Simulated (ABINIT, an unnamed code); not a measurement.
Entries from a set of simulations; values are calculated unless marked as measured.

```
HfPb (Pm-3m): zone-centre phonons
1.0
     3.53383    0.00000    0.00000
     0.00000    3.53383    0.00000
     0.00000    0.00000    3.53383
Hf Pb
1 1
Direct
  0.00000 0.00000 0.00000
  0.50000 0.50000 0.50000
# method: DFT LDA, scalar-relativistic, plane waves, JTH PAW pseudopotentials
# program: ABINIT 10.8.3
# settings of one run: cutoff 18 Ha, 8×8×8 k-mesh, nonlocal form spherical harmonics, Gaussian occupations, smearing width 0.01 Ha, q point (0, 0, 0), tolvrs 1.00e-10
# notes: The structure was built from a prototype and need not be the compound’s stable phase. These are harmonic frequencies at zero temperature: anharmonic shifts and linewidths and thermal expansion are left out. Spin-orbit coupling is left out, which can matter for the heavy elements here. In a metal the frequencies hang on the k mesh and the smearing, most of all near Kohn anomalies.
# space group after relaxation: Pm-3m
# volume per atom: 22.1 Å³
# highest optical zone-centre mode (no LO-TO term): 122.9 cm⁻¹
# imaginary optical modes at the zone centre (no q mesh in this session): none
```

Measured cost of this study's runs, whether or not they are used above (LDA, HfPb, 2 atoms), on shared hosts:

| program | run | k-mesh | cutoff | hardware | wall time |
| --- | --- | --- | --- | --- | --- |
| unnamed code | SCF | 6×6×6 | 420 eV | 4 threads of AMD EPYC 7R32 (Zen 2) | 0.61 s |
| unnamed code | cell relaxation | 6×6×6 | 420 eV | 4 threads of AMD EPYC 7R32 (Zen 2) | 2.1 s |
| unnamed code | cell relaxation | 8×8×8 | 420 eV | 4 threads of AMD EPYC 7R32 (Zen 2) | 2.5 s |

Each time is that of one step. Some steps read the files of earlier runs, which need not all be listed here.

[Host names and launcher messages were left out of these logs when they were recorded.]

[Logs are printed without paths, hosts, clocks, repeated set-up lines and the standing remarks that a program may print on its own settings, such as how far it seeks lower states.]

[Hosts, paths, dates, database ids (printed as entryN), source tags and the programs' standing remarks are cut or masked in the printed files.]
